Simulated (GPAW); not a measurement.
# Screening of a field by CO/Pt(100)

Wanted: the out-of-plane polarisability of CO/Pt(100).

Main program and level: GPAW 26.7.0; GPAW, PAW setups; slab in vacuum, relaxation, in the first sound run; inputs show where later runs differ.

### Step 1. Set-up

The cell holds 6 atoms: 4 Pt, 1 C and 1 O. Its edges and angles: a = 2.772 Å, b = 2.772 Å, c = 25.848 Å, α = 90.0°, β = 90.0°, γ = 90.0°. Vacuum lies along c.

### Step 2. Relaxing the atoms

The atoms are relaxed first, since the surface dipole, and with it the work function, follows the positions of the outer layers. The lowest 2 atoms are held at bulk positions and keep their forces.

run.py reads:

```python
import json
import numpy as np
from ase import Atoms
from ase.constraints import FixAtoms
from ase.optimize import BFGS
from gpaw import GPAW, PW

slab = Atoms(
    ['Pt', 'Pt', 'Pt', 'Pt', 'C', 'O'],
    positions=[
        [1.38593, 1.38593, 9.00000],
        [0.00000, 0.00000, 10.96000],
        [1.38593, 1.38593, 12.92000],
        [0.00000, 0.00000, 14.88000],
        [1.38593, 1.38593, 15.68796],
        [1.38593, 1.38593, 16.84796]],
    cell=[[2.77186, 0.0, 0.0], [0.0, 2.77186, 0.0], [0.0, 0.0, 25.84796]],
    pbc=[True, True, False])

slab.calc = GPAW(mode=PW(500), xc='PBE', kpts={'size': (11, 11, 1), 'gamma': True},
                 occupations={'name': 'fermi-dirac', 'width': 0.1}, nbands='160%',
                 convergence={'density': 1e-05}, maxiter=200,
                 poissonsolver={'dipolelayer': 'xy'},
                 symmetry={'tolerance': 1e-3, 'extra_ids': [1, 1, 0, 0, 0, 0]}, txt='slab.txt')
result = {}
slab.set_constraint(FixAtoms([0, 1]))
path = []
opt = BFGS(slab, maxstep=0.2)
opt.attach(lambda: path.append((slab.get_potential_energy(), slab.positions.tolist(), slab.get_forces().tolist())))
result['relaxed'] = bool(opt.run(fmax=0.03, steps=40))
result['path'] = path
energy = slab.get_potential_energy()
fermi = slab.calc.get_fermi_level()
v = slab.calc.get_electrostatic_potential().mean((0, 1)) - fermi
n = slab.calc.get_pseudo_density().mean((0, 1))
L = slab.cell[2, 2]
z = np.arange(len(v)) * L / len(v)
low, high = slab.positions[:, 2].min(), slab.positions[:, 2].max()
below, above = np.interp([low - 6.8, high + 6.8], z, v)
slopes = [np.interp(x, z, np.gradient(v, z)) for x in (low - 6.8, high + 6.8)]
eps = np.array([[slab.calc.get_eigenvalues(k, s) for k in range(len(slab.calc.get_ibz_k_points()))]
                for s in range(slab.calc.get_number_of_spins())]) - fermi
top, bottom = eps[eps < 0].max(), eps[eps > 0].min()
dipole = slab.get_dipole_moment()[2]
print(f'energy {energy:.4f} eV, Fermi level {fermi:.4f} eV, dipole {dipole:.5f} e A')
print(f'potential 6.8 A off the faces, from the Fermi level: lower {below:.4f} eV, upper {above:.4f} eV')
print(f'slope of the potential there: lower {slopes[0]:.5f}, upper {slopes[1]:.5f} eV/A')
print(f'nearest levels on the mesh: {top:.4f} and {bottom:.4f} eV')
print('magnetic moment', round(slab.get_magnetic_moment(), 3))
result.update(energy=energy, fermi=fermi, dipole=dipole, below=below, above=above, slopes=slopes, edges=[top, bottom],
              z=z.tolist(), v=v.tolist(), n=n.tolist(), positions=slab.positions.tolist(),
              forces=slab.get_forces(apply_constraint=False).tolist(), moments=slab.get_magnetic_moments().tolist())
json.dump(result, open('result.json', 'w'))
```

Started as:

```console
> OMP_NUM_THREADS=1 OPENBLAS_NUM_THREADS=1 python run.py
```

Output:

```text
Step          Energy          fmax
BFGS:    0      -38.193912        4.828961
BFGS:    1      -38.308586        5.314815
BFGS:    2      -38.563087        3.370289
BFGS:    3      -38.856604        3.624546
BFGS:    4      -38.914347        0.715894
BFGS:    5      -38.933396        0.705793
BFGS:    6      -39.015094        1.771370
BFGS:    7      -39.125317        2.691195
BFGS:    8      -39.191886        2.406234
BFGS:    9      -39.257738        0.668874
BFGS:   10      -39.267842        0.357957
BFGS:   11      -39.273045        0.501792
BFGS:   12      -39.245426        1.137775
BFGS:   13      -39.280325        0.263171
BFGS:   14      -39.280803        0.137521
BFGS:   15      -39.280964        0.019493
energy -39.1796 eV, Fermi level 0.3555 eV, dipole -0.04633 e A
potential 6.8 A off the faces, from the Fermi level: lower 5.6764 eV, upper 6.7758 eV
slope of the potential there: lower -0.00016, upper 0.00078 eV/A
nearest levels on the mesh: -0.0194 and 0.0371 eV
magnetic moment 0.0
```

Elapsed: 50 min, on 1 thread of Arm Neoverse V2, shared host; peak memory 0.32 GiB.

Relaxation path:

```csv
step,energy less that of the first step (eV),largest force (eV/Å)
1,0.0000,4.8290
2,-0.1128,5.3148
3,-0.3674,3.3703
4,-0.6633,3.6245
5,-0.7205,0.7159
6,-0.7394,0.7058
7,-0.8204,1.7714
8,-0.9290,2.6912
9,-0.9950,2.4062
10,-1.0614,0.6689
11,-1.0717,0.3580
12,-1.0769,0.5018
13,-1.0479,1.1378
14,-1.0839,0.2632
15,-1.0842,0.1375
16,-1.0843,0.0195
```

The atoms that moved most (Å):

```csv
atom,dx,dy,dz,length
O6,0.000,0.000,0.728,0.728
C5,0.000,0.000,0.711,0.711
Pt4,0.000,0.000,0.284,0.284
Pt3,0.000,0.000,0.068,0.068
```

The relaxed structure:

```
Pt C O
1.0
     2.77186    0.00000    0.00000
     0.00000    2.77186    0.00000
     0.00000    0.00000   25.84796
Pt C O
4 1 1
Cartesian
  1.3859 1.3859 9.0000
  0.0000 0.0000 10.9600
  1.3859 1.3859 12.9879
  0.0000 0.0000 15.1643
  1.3859 1.3859 16.3988
  1.3859 1.3859 17.5756
```

Numbers from this step:

- dipole along the normal: -0.04633 e·Å
- levels nearest the Fermi level on the mesh: -0.01943, 0.03713 eV from the Fermi level
- upper work function: 6.776 eV
- lower work function: 5.676 eV

Table of electrostatic potential energy of an electron (without an applied field's), less the Fermi level, planar mean by z:

z (Å), electrostatic potential energy of an electron (without an applied field's), less the Fermi level, planar mean (eV) and a bar from the least value:
```
      0.0        6.2 #############################
      0.5        5.7 #############################
      1.0        5.7 #############################
      1.5        5.7 #############################
      2.0        5.7 #############################
      2.5        5.7 #############################
      3.0        5.7 #############################
      3.5        5.7 #############################
      4.0        5.7 #############################
      4.5        5.7 #############################
      5.0        5.7 #############################
      5.5        5.7 #############################
      6.0        5.7 #############################
      6.5        5.6 #############################
      7.0        5.4 #############################
      7.5        4.7 ############################
      8.0        1.5 #########################
      8.5       -9.9 #############
      9.0      -22.5 
      9.5      -10.6 ############
     10.0       -2.6 ####################
     10.5      -12.2 ###########
     11.0      -22.7 
     11.5       -9.6 #############
     12.0       -2.0 #####################
     12.5      -11.1 ############
     13.0      -22.6 
     13.5      -10.1 #############
     14.0       -0.9 ######################
     14.5       -6.3 #################
     15.0      -21.9 #
     15.5      -18.0 #####
     16.0       -8.7 ##############
     16.5      -11.1 ############
     17.0       -1.0 ######################
     17.5       -7.9 ###############
     18.0        1.9 #########################
     18.5        6.2 #############################
     19.0        6.7 ##############################
     19.5        6.8 ##############################
     20.0        6.8 ##############################
     20.5        6.8 ##############################
     21.0        6.8 ##############################
     21.5        6.8 ##############################
     22.0        6.8 ##############################
     22.5        6.8 ##############################
     23.0        6.8 ##############################
     23.5        6.8 ##############################
     24.0        6.8 ##############################
     24.5        6.8 ##############################
     25.0        6.8 ##############################
     25.5        6.7 ##############################
```

Table of pseudo valence density, planar mean by z:

```csv
z (Å),"pseudo valence density, planar mean (e/Å³)"
5.5,1.6e-4
6.0,6.6e-4
6.5,0.00258
7.0,0.0109
7.5,0.0451
8.0,0.197
8.5,0.824
9.0,2.09
9.5,0.875
10.0,0.435
10.5,0.944
11.0,2.01
11.5,0.744
12.0,0.397
12.5,0.885
13.0,2.07
13.5,0.820
14.0,0.326
14.5,0.549
15.0,1.80
15.5,1.36
16.0,0.635
16.5,0.444
17.0,0.483
17.5,0.830
18.0,0.432
18.5,0.0633
19.0,0.00749
19.5,9.4e-4
20.0,1.2e-4
```

The relaxation lowered the energy of the cell by 1.08 eV (energies extrapolated to zero smearing; the optimiser's log prints free energies). The largest force left on a free atom is 0.019 eV/Å.

### Step 3. The slab's potential

The work function is the vacuum plateau of the electrostatic potential less the Fermi level; a dipole layer lets the two faces have plateaus of their own.

This step: GPAW, PAW setups; slab in vacuum (GPAW 26.7.0).

Edit run.py of step 2 so:

```diff
@@ -3,4 +3,2 @@
 from ase import Atoms
-from ase.constraints import FixAtoms
-from ase.optimize import BFGS
 from gpaw import GPAW, PW
@@ -12,6 +10,6 @@
         [0.00000, 0.00000, 10.96000],
-        [1.38593, 1.38593, 12.92000],
-        [0.00000, 0.00000, 14.88000],
-        [1.38593, 1.38593, 15.68796],
-        [1.38593, 1.38593, 16.84796]],
+        [1.38593, 1.38593, 12.98790],
+        [0.00000, 0.00000, 15.16431],
+        [1.38593, 1.38593, 16.39880],
+        [1.38593, 1.38593, 17.57557]],
     cell=[[2.77186, 0.0, 0.0], [0.0, 2.77186, 0.0], [0.0, 0.0, 25.84796]],
@@ -23,10 +21,4 @@
                  poissonsolver={'dipolelayer': 'xy'},
-                 symmetry={'tolerance': 1e-3, 'extra_ids': [1, 1, 0, 0, 0, 0]}, txt='slab.txt')
+                 symmetry={'tolerance': 1e-3}, txt='slab.txt')
 result = {}
-slab.set_constraint(FixAtoms([0, 1]))
-path = []
-opt = BFGS(slab, maxstep=0.2)
-opt.attach(lambda: path.append((slab.get_potential_energy(), slab.positions.tolist(), slab.get_forces().tolist())))
-result['relaxed'] = bool(opt.run(fmax=0.03, steps=40))
-result['path'] = path
 energy = slab.get_potential_energy()
```

Output:

```text
energy -39.1796 eV, Fermi level 0.3557 eV, dipole -0.04654 e A
potential 6.8 A off the faces, from the Fermi level: lower 5.6763 eV, upper 6.7751 eV
slope of the potential there: lower -0.00010, upper 0.00071 eV/A
nearest levels on the mesh: -0.0194 and 0.0371 eV
magnetic moment 0.0
```

The job ended after 4.8 min (1 thread; peak memory 0.32 GiB).

This step gave:

| Item | Value |
| --- | --- |
| dipole along the normal | -0.04654 e·Å |
| levels nearest the Fermi level on the mesh | -0.01941, 0.03712 eV from the Fermi level |
| upper work function | 6.775 eV |

Electrostatic potential energy of an electron (without an applied field's), less the Fermi level, planar mean against z:

z (Å), electrostatic potential energy of an electron (without an applied field's), less the Fermi level, planar mean (eV) and a bar from the least value:
```
      0.0        6.2 #############################
      0.5        5.7 #############################
      1.0        5.7 #############################
      1.5        5.7 #############################
      2.0        5.7 #############################
      2.5        5.7 #############################
      3.0        5.7 #############################
      3.5        5.7 #############################
      4.0        5.7 #############################
      4.5        5.7 #############################
      5.0        5.7 #############################
      5.5        5.7 #############################
      6.0        5.7 #############################
      6.5        5.6 #############################
      7.0        5.4 #############################
      7.5        4.7 ############################
      8.0        1.5 #########################
      8.5       -9.9 #############
      9.0      -22.5 
      9.5      -10.6 ############
     10.0       -2.6 ####################
     10.5      -12.2 ###########
     11.0      -22.7 
     11.5       -9.6 #############
     12.0       -2.0 #####################
     12.5      -11.1 ############
     13.0      -22.6 
     13.5      -10.1 #############
     14.0       -0.9 ######################
     14.5       -6.3 #################
     15.0      -21.9 #
     15.5      -18.0 #####
     16.0       -8.7 ##############
     16.5      -11.1 ############
     17.0       -1.0 ######################
     17.5       -7.9 ###############
     18.0        1.9 #########################
     18.5        6.2 #############################
     19.0        6.7 ##############################
     19.5        6.8 ##############################
     20.0        6.8 ##############################
     20.5        6.8 ##############################
     21.0        6.8 ##############################
     21.5        6.8 ##############################
     22.0        6.8 ##############################
     22.5        6.8 ##############################
     23.0        6.8 ##############################
     23.5        6.8 ##############################
     24.0        6.8 ##############################
     24.5        6.8 ##############################
     25.0        6.8 ##############################
     25.5        6.7 ##############################
```

Table of pseudo valence density, planar mean by z:

(Unchanged from step 2.)

Force by atom:

```csv
atom,x (eV/Å),y (eV/Å),z (eV/Å),size
Pt1,0.0000,0.0000,-0.0186,0.0186
Pt2,0.0000,0.0000,0.0993,0.0993
Pt3,0.0000,0.0000,-0.0200,0.0200
Pt4,0.0000,0.0000,0.0130,0.0130
C5,0.0000,0.0000,-0.0085,0.0085
O6,0.0000,0.0000,0.0121,0.0121
```

The potential is flat to 7.1e-4 eV/Å where it is read, so the vacuum is wide enough.

### Step 4. Field on

A uniform field along the normal polarises the slab; the atoms stay fixed, so this is the electronic response alone.

Edit run.py of step 3 so:

```diff
@@ -4,2 +4,3 @@
 from gpaw import GPAW, PW
+from gpaw.external import ConstantElectricField
 
@@ -21,2 +22,3 @@
                  poissonsolver={'dipolelayer': 'xy'},
+                 external=ConstantElectricField(-0.2, [0, 0, 1]),
                  symmetry={'tolerance': 1e-3}, txt='slab.txt')
```

Output:

```text
energy -39.1974 eV, Fermi level 0.3890 eV, dipole -0.13476 e A
potential 6.8 A off the faces, from the Fermi level: lower 4.5871 eV, upper 7.7599 eV
slope of the potential there: lower -0.00013, upper 0.00076 eV/A
nearest levels on the mesh: -0.0190 and 0.0370 eV
magnetic moment 0.0
```

Run time: 9.4 min. Hardware: 1 thread; peak memory 0.63 GiB.

This step gave:

- dipole along the normal: -0.1348 e·Å
- levels nearest the Fermi level on the mesh: -0.01903, 0.03697 eV from the Fermi level
- potential below the slab, the applied field's own ramp left out: 4.587 eV from the Fermi level
- potential above the slab, the applied field's own ramp left out: 7.760 eV from the Fermi level

The electrostatic potential energy of an electron (without an applied field's), less the Fermi level, planar mean oscillates, so the rows of the table below give means over windows of 1 Å about each position, cut where the curve ends. Its maxima inside the range that stand out by 2 % of the span (Å: eV): 10.0: -3.09, 12.0: -2.08, 14.1: -0.466, 16.0: -7.97, 17.0: -0.0543, 25.3: 7.76. Its minima: 9.0: -23.3, 10.9: -23.1, 13.0: -22.6, 15.1: -23.4, 16.4: -12.0, 17.5: -7.35.

The electrostatic potential energy of an electron (without an applied field's), less the Fermi level, planar mean by z; means over each step:

```csv
z (Å),"electrostatic potential energy of an electron (without an applied field's), less the Fermi level, planar mean (eV)"
0,5.19
1,4.59
2,4.59
3,4.59
4,4.59
5,4.59
6,4.57
7,4.27
8,-0.846
9,-18.4
10,-6.23
11,-18.4
12,-5.02
13,-17.9
14,-3.12
15,-17.8
16,-10.8
17,-3.54
18,1.16
19,7.61
20,7.75
21,7.76
22,7.76
23,7.76
24,7.76
25,7.75
```

Force by atom:

```csv
atom,x (eV/Å),y (eV/Å),z (eV/Å),size
Pt1,0.000,0.000,-0.017,0.017
Pt2,0.000,0.000,0.101,0.101
Pt3,0.000,0.000,-0.024,0.024
Pt4,0.000,0.000,0.018,0.018
C5,0.000,0.000,-0.085,0.085
O6,0.000,0.000,0.086,0.086
```

The dipole is now -0.135 e Å, against -0.047 in the run without a field.

### Step 5. Field on

Edit run.py of step 4 so:

```diff
@@ -22,3 +22,3 @@
                  poissonsolver={'dipolelayer': 'xy'},
-                 external=ConstantElectricField(-0.2, [0, 0, 1]),
+                 external=ConstantElectricField(-0.1, [0, 0, 1]),
                  symmetry={'tolerance': 1e-3}, txt='slab.txt')
```

Output:

```text
energy -39.1863 eV, Fermi level 0.3726 eV, dipole -0.09085 e A
potential 6.8 A off the faces, from the Fermi level: lower 5.1297 eV, upper 7.2682 eV
slope of the potential there: lower -0.00005, upper 0.00076 eV/A
nearest levels on the mesh: -0.0193 and 0.0370 eV
magnetic moment 0.0
```

It took 11 min on 1 thread; peak memory 0.63 GiB.

Numbers from this step:

- dipole along the normal: -0.09085 e·Å
- levels nearest the Fermi level on the mesh: -0.01934, 0.03698 eV from the Fermi level
- potential below the slab, the applied field's own ramp left out: 5.130 eV from the Fermi level
- potential above the slab, the applied field's own ramp left out: 7.268 eV from the Fermi level

The electrostatic potential energy of an electron (without an applied field's), less the Fermi level, planar mean oscillates, so the rows of the table below give means over windows of 1.96 Å about each position, cut where the curve ends. Its maxima inside the range that stand out by 2 % of the span (Å: eV): 10.0: -2.79, 12.0: -1.99, 14.1: -0.580, 16.0: -8.28, 17.0: -0.451, 25.3: 7.27. Its minima: 9.0: -22.9, 10.9: -22.9, 13.0: -22.6, 15.1: -23.7, 16.4: -12.3, 17.5: -7.79.

Electrostatic potential energy of an electron (without an applied field's), less the Fermi level, planar mean against z; means over each step:

```csv
z (Å),"electrostatic potential energy of an electron (without an applied field's), less the Fermi level, planar mean (eV)"
0.98,5.23
2.94,5.13
4.90,5.13
6.86,4.67
8.82,-11.1
10.78,-12.1
12.74,-11.6
14.70,-11.4
16.66,-6.83
18.62,4.89
20.58,7.26
22.54,7.27
24.50,7.27
```

Force by atom:

```csv
atom,x (eV/Å),y (eV/Å),z (eV/Å),size
Pt1,0.000,0.000,-0.017,0.017
Pt2,0.000,0.000,0.101,0.101
Pt3,0.000,0.000,-0.020,0.020
Pt4,0.000,0.000,0.017,0.017
C5,0.000,0.000,-0.051,0.051
O6,0.000,0.000,0.048,0.048
```

The dipole is now -0.0908 e Å, against -0.047 in the run without a field.

### Step 6. In a field

Edit run.py of step 5 so:

```diff
@@ -22,3 +22,3 @@
                  poissonsolver={'dipolelayer': 'xy'},
-                 external=ConstantElectricField(-0.1, [0, 0, 1]),
+                 external=ConstantElectricField(-0.05, [0, 0, 1]),
                  symmetry={'tolerance': 1e-3}, txt='slab.txt')
```

Output:

```text
energy -39.1824 eV, Fermi level 0.3640 eV, dipole -0.06873 e A
potential 6.8 A off the faces, from the Fermi level: lower 5.4039 eV, upper 7.0216 eV
slope of the potential there: lower -0.00013, upper 0.00076 eV/A
nearest levels on the mesh: -0.0194 and 0.0370 eV
magnetic moment 0.0
```

Wall time 11 min (1 thread); peak memory 0.63 GiB.

The electrostatic potential energy of an electron (without an applied field's), less the Fermi level, planar mean oscillates, so the rows of the table below give means over windows of 1.96 Å about each position, cut where the curve ends. Its maxima inside the range that stand out by 2 % of the span (Å: eV): 10.0: -2.64, 12.0: -1.94, 14.1: -0.637, 16.0: -8.43, 17.0: -0.650. Its minima: 9.0: -22.7, 10.9: -22.8, 13.0: -22.6, 15.1: -23.8, 16.4: -12.5, 17.5: -8.01.

Table of electrostatic potential energy of an electron (without an applied field's), less the Fermi level, planar mean by z; means over each step:

```csv
z (Å),"electrostatic potential energy of an electron (without an applied field's), less the Fermi level, planar mean (eV)"
0.98,5.48
2.94,5.40
4.90,5.40
6.86,4.94
8.82,-10.9
10.78,-12.0
12.74,-11.6
14.70,-11.5
16.66,-7.02
18.62,4.64
20.58,7.02
22.54,7.02
24.50,7.02
```

(Part 1 of 2 ends here.)

[Logs are printed without paths, hosts, clocks, repeated set-up lines and the standing remarks that a program may print on its own settings, such as how far it seeks lower states.]

[Hosts, paths, dates, database ids (printed as entryN), source tags and the programs' standing remarks are cut or masked in the printed files.]
